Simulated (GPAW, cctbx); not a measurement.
# PbSe under hydrostatic strain (PBE): the mean inner potential

Strain changes the phase that electron holography measures. Question: does V₀ of PbSe scale with the atom density n, as it must for free atoms?

PbSe (Fm-3m, 8 atoms in the cube) is run at 7 fixed lattice constants; settings at the smallest: PBE, 600 eV, 7×7×7 k-points, Fermi–Dirac width 0.02 eV. All densities: GPAW, PBE, all-electron density rebuilt from PAW, static atoms, no spin–orbit coupling; “free” means superposed spherical PBE atoms. V₀ of the crystal comes from an unrelaxed slab of 16 atoms, normal [001] (PBE, 500 eV, 3×3×1 k-points, Fermi–Dirac width 0.02 eV).

```csv
a (Å),n (atoms per 100 Å³),V₀ free (V),V₀ crystal (V)
5.9616,3.776,18.42,17.13
6.0547,3.604,17.59,16.34
6.1355,3.464,16.90,15.70
6.2100,3.341,16.30,15.11
6.2907,3.214,15.68,14.54
6.4584,2.970,14.49,13.42
```

**Problem.** Fit V₀ of the crystal against n and predict it at a = 6.3715 Å.

Take x = n − 3.4. Least squares by hand for V₀ = A + B·x, n = 6: Σx = -0.0310, Σy = 92.240, Σx² = 0.41006, Σxy = 1.413. B = (nΣxy − ΣxΣy)/(nΣx² − (Σx)²) = 4.609, A = (Σy − BΣx)/n = 15.397. Residuals: 0.00, 0.00, +0.01, -0.02, 0.00, 0.00 V.

At x = -0.307 the line gives 13.98 V.

The withheld run gives 13.98 V: the line misses by 0.00 V, on a range of 3.71 V across the series. Its full row: a (Å) 6.3715, n (atoms per 100 Å³) 3.093, V₀ free (V) 15.09, V₀ crystal (V) 13.98.

Free atoms give V₀ ∝ n exactly (4.879 V per unit of n). The crystal follows n^1.02, close to proportion. Bonding and surfaces lower V₀ by 7 % at the largest cell and 7 % at the smallest. The slab's surface dipoles are part of these values.

Measured cost of this study's runs, whether or not they are used above (PbSe):

| program | run | level | atoms | k-mesh | cutoff | hardware | runs | wall time |
| --- | --- | --- | --- | --- | --- | --- | --- | --- |
| GPAW | SCF and density | PBE | 2 | 7×7×7 | 600 eV | 4 MPI ranks of Arm Neoverse N1, shared host | 2 | 9.3 to 9.9 s each |
| cctbx | structure factors | – | – | – | – | 1 thread of Arm Neoverse N1, shared host | 7 | 0.43 to 0.6 s each |
| GPAW | slab of the crystal | PBE | – | 3×3×1 | 500 eV | 4 MPI ranks of Arm Neoverse N1, shared host | 7 | 94 s to 2.2 min each |
| GPAW | SCF and density | PBE | 2 | 6×6×6 | 600 eV | 4 MPI ranks of Arm Neoverse N1, shared host | 4 | 9.6 to 12 s each |
| GPAW | SCF and density | PBE | 2 | 6×6×6 | 600 eV | 4 MPI ranks of Arm Neoverse N1, overloaded host | 1 | 28 s |

Each time is that of one step. Some steps read the files of earlier runs, which need not all be listed here.

[Logs are printed without paths, hosts, clocks, repeated set-up lines and the standing remarks that a program may print on its own settings, such as how far it seeks lower states.]
